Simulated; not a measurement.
## Quasiparticle gap of Ge7H (hydrogen-terminated (111) film, 14 layers)

Wanted: the gap of Ge7H (hydrogen-terminated (111) film, 14 layers) with a many-body correction, and the time that it takes.

Program: an electronic-structure code. Level of theory: PBEsol, then G0W0 on it, plane waves, PAW. Results are calculated unless marked as measured.

## (1) Set-up

The cell holds 16 atoms: 14 Ge and 2 H. Cell: a = 4.001 Å, b = 4.001 Å, c = 74.200 Å, α = 90.0°, β = 90.0°, γ = 120.0°. It derives from Ge. Vacuum lies along c.

The start is a generated structure, not a measured one. The Coulomb interaction is cut off across the vacuum.

The logs state that the PAW files were generated under PBE.

## (2) Relaxing the structure

The structure is relaxed first.

This step: DFT, PBEsol, plane waves, PAW; PAW set soft_1.

Input file input.yaml:

```yaml
crystal:
  lattice:
    - [4.000810168, 0.0, 0.0]
    - [-2.000405084, 3.4648032412, 0.0]
    - [0.0, 0.0, 74.2]
  atoms:
    - { symbol: Ge, position: [0.333333333, 0.666666667, 0.3624221776] }
    - { symbol: Ge, position: [0.0, 0.0, 0.3734284033] }
    - { symbol: Ge, position: [0.0, 0.0, 0.4064470804] }
    - { symbol: Ge, position: [0.666666667, 0.333333333, 0.4174533061] }
    - { symbol: Ge, position: [0.666666667, 0.333333333, 0.450471984] }
    - { symbol: Ge, position: [0.333333333, 0.666666667, 0.4614782097] }
    - { symbol: Ge, position: [0.333333333, 0.666666667, 0.4944968868] }
    - { symbol: Ge, position: [0.0, 0.0, 0.5055031132] }
    - { symbol: Ge, position: [0.0, 0.0, 0.5385217903] }
    - { symbol: Ge, position: [0.666666667, 0.333333333, 0.549528016] }
    - { symbol: Ge, position: [0.666666667, 0.333333333, 0.5825466939] }
    - { symbol: Ge, position: [0.333333333, 0.666666667, 0.5935529196] }
    - { symbol: Ge, position: [0.333333333, 0.666666667, 0.6265715967] }
    - { symbol: Ge, position: [0.0, 0.0, 0.6375778224] }
    - { symbol: H, position: [0.333333333, 0.666666667, 0.3415326894] }
    - { symbol: H, position: [0.0, 0.0, 0.6584673106] }
  periodic: [true, true, false]
kpoints:
  mp_grid: { grid: [6, 6, 1] }
hamiltonian:
  xc: pbesol
  pseudopotentials: { kind: paw, paw: { folder: soft_1 }, xc_functional: pbe }
scf:
  occupations: { method: fermi_dirac, width: 0.02 }
relax:
  f_tol: 0.02
  max_steps: 100
output:
  write_density: true
  write_potential: true
  elf: true
  volumetric_format: npy
```

The run is started by

```console
$ dft run input.yaml --threads 3 --pin off --max-ram 92160MiB --backend cuda --events-out ev --progress --plain --runs-dir out --devices 1 --max-vram 13GiB
```

Numbers of over 12 decimals in the logs are rounded to 6 here.

Output:

```text
GPUs: using 1 of 1 available (devices: 1).
Engine: dft, x86_64-unknown-linux-gnu
Pseudopotentials: kind: paw
Pseudopotential: Ge, paw, valence charge 14, recommended cutoff 420 eV (normal), soft_1/Ge.paw
Pseudopotential: H, paw, valence charge 1, recommended cutoff 420 eV (normal), soft_1/H.paw
Functional definition: PBEsol
  exchange = pbesol_x
  correlation = pbesol_c
device memory: the entry about to start is reckoned to put 6.9 GiB on a device that reports 68.0 GiB free (of which the cap on the GPU budget leaves the run 13.0 GiB)
GPU FFT provider: cuFFT
GPU libraries: cuBLAS 13.8.2, cuFFT 12.4.0, cuSOLVER 12.3.4
Crystal: 16 atoms, lattice volume = 1028.562 Å³
Basis set: ecut = 420 eV, 20287 PW (Γ), exchange–correlation on 54×54×1000 points (8 copies of the dense FFT grid, shifted against one another)
Bands: 119, of which v1, the nominal top of the filled ones, is band 99 counted from 1 (98 counted from 0)
Symmetry: 12 space group operations
Space group: P-3m1 (ITA 164), of the structure as read, at distance tolerance 1.0e-4 Å
k-points: 7 of 36
Non-local potential: Ge, projectors of the file, l = 0: 2, l = 1: 2, l = 2: 3, l = 3: 1
Non-local potential: H, projectors of the file, l = 0: 2, l = 1: 1
PAW form: soft (Blöchl's): semilocal exchange-correlation on the pseudo side does not see the compensation charge
PAW frozen core: Ge, regenerated for the run's functional, and the local potential with it (the file was generated under x = pbe(κ = 0.804, μ = 0.219515), c = pbe(β = 0.066725))
PAW one-centre angular grid: Ge, 590 points (default); XC on 64 Gauss nodes
PAW one-centre angular grid: H, 110 points (default); XC on 64 Gauss nodes
Initial density: superposition of atomic densities (neutral atoms: chi_scale 0, normalization atom)
Initial wavefunctions: pseudopotential atomic-orbital guess
GPU buffer pool allocated for 364500 grid points (all kernels)
GPU transforms: local potential and band sums: pruned to the plane-wave sphere, on 27×27×500
Functional: x = pbesol(κ = 0.804, μ = 0.123457), c = pbesol(β = 0.046)
iter 1 solved again at ethr=2.27e-3 eV; its pass at ethr=3.10e-3 eV (dr2=4.50e0 eV) is discarded
SCF iter   1: F=—  HF=-59580.548018 eV  |F-HF|=—  |Δ(HF+E_count)|=         —  Δρ=2.30e-2  dr2=4.46e0  ethr=2.27e-3  ⟨swp⟩=2.1  Hψ=4617  notcnv=0
preconditioner: auto → Resta (q_TF=auto, 2.073 Å⁻¹)  ε∞=1.5  [insulator: Δε(μ)=0.314 eV  Ē_g=22.169 eV  σ=0.020 eV  W_gap=1.00  n_scr=186 (ndim 8)  ℏωp=16.3 eV  f_vac=0.662  D(μ)=0.00/eV (n_scr^D=0)  ε∞_Penn≈1.5  vacuum switching on, ρ_ref=3.6e-2 e/Å³]
SCF iter   2: F=—  HF=-59579.789523 eV  |F-HF|=—  |Δ(HF+E_count)|=   7.58e-1  Δρ=1.12e-2  dr2=1.11e0  ethr=2.25e-3  ⟨swp⟩=3.3  Hψ=1351  notcnv=0  defer=5
preconditioner: auto → LDOS  [insulator: Δε(μ)=0.210 eV  Ē_g=22.255 eV  σ=0.020 eV  W_gap=0.99  n_scr=186 (ndim 8)  ℏωp=16.3 eV  f_vac=0.667  D(μ)=0.04/eV (n_scr^D=2)  ε∞_Penn≈1.5  β→1.0]
SCF iter   3: F=—  HF=-59579.898405 eV  |F-HF|=—  |Δ(HF+E_count)|=   1.09e-1  Δρ=4.31e-3  dr2=3.31e0  ethr=5.63e-4  ⟨swp⟩=4.0  Hψ=1435  notcnv=0  defer=87  recentre
SCF iter   4: F=—  HF=-59579.599312 eV  |F-HF|=—  |Δ(HF+E_count)|=   2.99e-1  Δρ=7.45e-4  dr2=1.43e-2  ethr=5.63e-4  ⟨swp⟩=3.7  Hψ=1505  notcnv=0  defer=87
SCF iter   5: F=—  HF=-59579.597349 eV  |F-HF|=—  |Δ(HF+E_count)|=   1.96e-3  Δρ=2.68e-4  dr2=1.28e-3  ethr=7.24e-6  ⟨swp⟩=3.9  Hψ=1820  notcnv=0  defer=87
SCF iter   6: F=—  HF=-59579.597486 eV  |F-HF|=—  |Δ(HF+E_count)|=   1.37e-4  Δρ=8.96e-5  dr2=3.22e-4  ethr=6.47e-7  ⟨swp⟩=2.9  Hψ=1536  notcnv=0  defer=87
SCF iter   7: F=—  HF=-59579.597428 eV  |F-HF|=—  |Δ(HF+E_count)|=   5.82e-5  Δρ=3.31e-5  dr2=4.27e-5  ethr=1.63e-7  ⟨swp⟩=3.3  Hψ=1415  notcnv=0  defer=87
SCF iter   8: F=-59579.597422 eV  HF=-59579.597423 eV  |F-HF|=1.03e-6  |Δ(HF+E_count)|=   5.49e-6  Δρ=1.05e-5  dr2=2.53e-6  ethr=5.05e-9  ⟨swp⟩=14.4  Hψ=8673  notcnv=0
SCF 1 converged in 8 iterations: F = -59579.597422 eV  dr2 = 2.53e-6
  greatest PAW one-centre occupation: 0.998 electrons in one spin orbital (limit 2), on the Ge atom at site 13 (counted from 0), in its partial waves of l = 2
relax step   1: F+E_penalty+E_count = -59579.59742162 eV  Δ(F+E_penalty+E_count) = +0.000e0 eV  max|allowed force component| = 2.698e-1 eV/Å  Δτ_max = 0.0000 Å  (8 SCF iters, dr2 threshold 1.00e-5 eV, accepted)
[...]
relax step   2: F+E_penalty+E_count = -59579.60387529 eV  Δ(F+E_penalty+E_count) = -6.454e-3 eV  max|allowed force component| = 9.746e-2 eV/Å  Δτ_max = 0.0438 Å  (6 SCF iters, dr2 threshold 4.55e-6 eV, accepted)
[...]
relax step   3: F+E_penalty+E_count = -59579.60627643 eV  Δ(F+E_penalty+E_count) = -2.401e-3 eV  max|allowed force component| = 4.644e-3 eV/Å  Δτ_max = 0.0147 Å  (7 SCF iters, dr2 threshold 5.94e-7 eV, accepted)
[...]
relax step   4: F+E_penalty+E_count = -59579.60627639 eV  Δ(F+E_penalty+E_count) = +4.770e-8 eV  max|allowed force component| = 4.675e-3 eV/Å  Δτ_max = 0.0000 Å  (4 SCF iters, accepted)
device memory: the entry about to start is reckoned to put 7.5 GiB (of the 7.7 GiB reckoned in all, the device holds 0.3 GiB already) on a device that reports 65.9 GiB free (of which the cap on the GPU budget leaves the run 12.8 GiB)
NSCF: frozen V_eff on 7 k-points
the band table was solved once a step of the walk had ended and its energy, with any forces and stress, was formed, with the checks that follow a solve (5255 applications of the Hamiltonian). They found nothing against the state; the energy, forces and stress were not computed again (output.eigenvalues in the input reference)
WARN: The output density's exchange-correlation potential varies sharply where the density is thin. Do not read a vacuum level from v_tot or v_xc, or from such a field of the output density. On a cell that repeats whose density bears no net charge and no dipole along the vacuum's axis use v_es (v_loc + v_h of the components); under efield.dipole_correction with no amplitude use v_es + v_field, which holds any externa [...]
SCF converged after 4 iterations
Free energy (F): -59579.606276 eV
Harris-Foulkes:  -59579.606276 eV  (|F-HF|=6.04e-8)
Internal energy: -59579.606206 eV  (E = F + TS)
E sigma→0 (E₀):  -59579.606241 eV
Entropy (-TS):   -0.000070 eV (-0.004 meV/atom)
Fermi energy:    -4.107701 eV
--- Per-component energies (eV) ---
  E_band       = -4605.948260
  E_kinetic    = 1326.198071
  E_local      = -2820655.741692  (includes V_loc(G=0)·N_el)
  E_nonlocal   = 3076.812603
  E_hartree    = 1408336.547480
  E_xc         = -1011.280214
  E_vxc        = -933.156788  (∫ρ·V_xc dr)
  E_paw        = -27619.455023  (= ΣΔE_a)
  E_vpaw       = -4093.477399  (= ΣTr[D̂ρ^β])
  E_aug_tail   = -0.001520  (compensation charges beyond the density's cutoff)
  E_ewald      = 1376954.462959
  E_core_change = 12.851129  (= ΣΔE_core)
  E_smearing   = -0.000070  (= −TS)
  E_closure    = -0.000000  (closes the sum)
  Σ components = -59579.606276   (vs F -59579.606276, Δ=0.00e0)
--- Forces (eV/Å), atoms counted from 1 ---
  atom   1  Ge    -0.00000000     0.00000000     0.00243014
  atom   2  Ge     0.00000000    -0.00000000     0.00377270
  atom   3  Ge     0.00000000     0.00000000    -0.00169380
  atom   4  Ge     0.00000000    -0.00000000    -0.00081826
  atom   5  Ge     0.00000000     0.00000000     0.00165267
  atom   6  Ge     0.00000000    -0.00000000    -0.00456196
  atom   7  Ge    -0.00000000     0.00000000     0.00467549
  atom   8  Ge    -0.00000000    -0.00000000    -0.00467549
  atom   9  Ge    -0.00000000     0.00000000     0.00456196
  atom  10  Ge     0.00000000    -0.00000000    -0.00165267
  atom  11  Ge     0.00000000     0.00000000     0.00081826
  atom  12  Ge     0.00000000    -0.00000000     0.00169380
  atom  13  Ge     0.00000000     0.00000000    -0.00377270
  atom  14  Ge     0.00000000    -0.00000000    -0.00243014
  atom  15  H     -0.00000000    -0.00000000    -0.00452553
  atom  16  H      0.00000000     0.00000000     0.00452553
  max |Σ_I F_I| component: 1.85e-17 eV/Å
--- Band table (eV; the first three rows and the last of 7) ---
  k-point 0: bands = [... 95 lower, -4.4409, -4.4409, -4.2288, -4.2288, -4.0003, -3.9098, -3.8150, -3.7305, ... 16 higher]
  k-point 1: bands = [... 95 lower, -5.1988, -4.9459, -4.8926, -4.6670, -2.9730, -2.5806, -2.5670, -2.4939, ... 16 higher]
  k-point 2: bands = [... 95 lower, -5.9165, -5.6097, -5.5969, -5.3636, -3.4986, -3.4202, -3.1800, -2.9912, ... 16 higher]
  k-point 6: bands = [... 95 lower, -6.8827, -6.6077, -6.6077, -6.6008, -2.5471, -2.5123, -2.5123, -1.8926, ... 16 higher]
  the weakly bound empty levels are not read free of the cell's end (no_gap_told)
--- Relaxed structure (4 steps of the walk, 4 accepted, 0 SCFs on fresh bases) ---
  F+E_penalty+E_count = -59579.60627639 eV   max|allowed force component| = 4.675e-3 eV/Å
  cell:  # Å, volume = 1028.5619 Å³
    - [4.000810, 0.0, 0.0]
    - [-2.000405, 3.464803, 0.0]
    - [0.0, 0.0, 74.2]
  atoms:
    - { symbol: Ge, position: [0.333333, 0.666667, 0.362826] }
    - { symbol: Ge, position: [-4.5190298927417556e-17, -1.3010426076288403e-17, 0.373365] }
    - { symbol: Ge, position: [-4.528878594127054e-17, -1.3010426076288403e-17, 0.406312] }
    - { symbol: Ge, position: [0.666667, 0.333333, 0.417335] }
    - { symbol: Ge, position: [0.666667, 0.333333, 0.450388] }
    - { symbol: Ge, position: [0.333333, 0.666667, 0.461414] }
    - { symbol: Ge, position: [0.333333, 0.666667, 0.494486] }
    - { symbol: Ge, position: [-4.5087839694615634e-17, -1.3010426076288403e-17, 0.505514] }
    - { symbol: Ge, position: [-4.5014557552802296e-17, -1.3010426076288403e-17, 0.538586] }
    - { symbol: Ge, position: [0.666667, 0.333333, 0.549612] }
    - { symbol: Ge, position: [0.666667, 0.333333, 0.582665] }
    - { symbol: Ge, position: [0.333333, 0.666667, 0.593688] }
    - { symbol: Ge, position: [0.333333, 0.666667, 0.626635] }
    - { symbol: Ge, position: [-4.565780183272477e-17, -1.3010426076288403e-17, 0.637174] }
    - { symbol: H, position: [0.333333, 0.666667, 0.341898] }
    - { symbol: H, position: [-4.560389825471765e-17, -1.3010426076288403e-17, 0.658102] }
```

Elapsed: 14 s, on 1 × NVIDIA H100 80GB HBM3 (shared by 6 runs) with 3 threads of AMD EPYC 7R13 (Zen 3), shared host; peak memory 1.4 GiB; 14 s of CPU time.

Relaxation path:

```
step  energy less that of the first step (eV)  largest force component (eV/Å)
   1                                   0.0000                          0.2698
   2                                  -0.0065                          0.0975
   3                                  -0.0089                          0.0046
   4                                  -0.0089                          0.0047
```

The run keeps the 12 symmetry operations that it works with, so distortions that break them were not tested.

The atoms that moved most (Å):

```
atom     dx     dy      dz  length
Ge14  0.000  0.000  -0.030   0.030
 Ge1  0.000  0.000   0.030   0.030
 H15  0.000  0.000   0.027   0.027
 H16  0.000  0.000  -0.027   0.027
 Ge3  0.000  0.000  -0.010   0.010
Ge12  0.000  0.000   0.010   0.010
Ge11  0.000  0.000   0.009   0.009
 Ge4  0.000  0.000  -0.009   0.009
```

The program's warnings for this run: xc potential rough in thin density.

[end of part 1 of 3]

[Paths, hosts, dates, memory and timing lines, banners, echoed tables and standing remarks are left out of the program output.]

[Logs are printed without paths, hosts, clocks, repeated set-up lines and the standing remarks that a program may print on its own settings, such as how far it seeks lower states.]

[Runs of the session that timed out or met a known fault of the program may be left out.]

[Cells called generated may have been cut or substituted from an entry of the Crystallography Open Database or the Materials Project.]

[Hosts, paths, dates, database ids (printed as entryN), source tags and the programs' standing remarks are cut or masked in the printed files.]
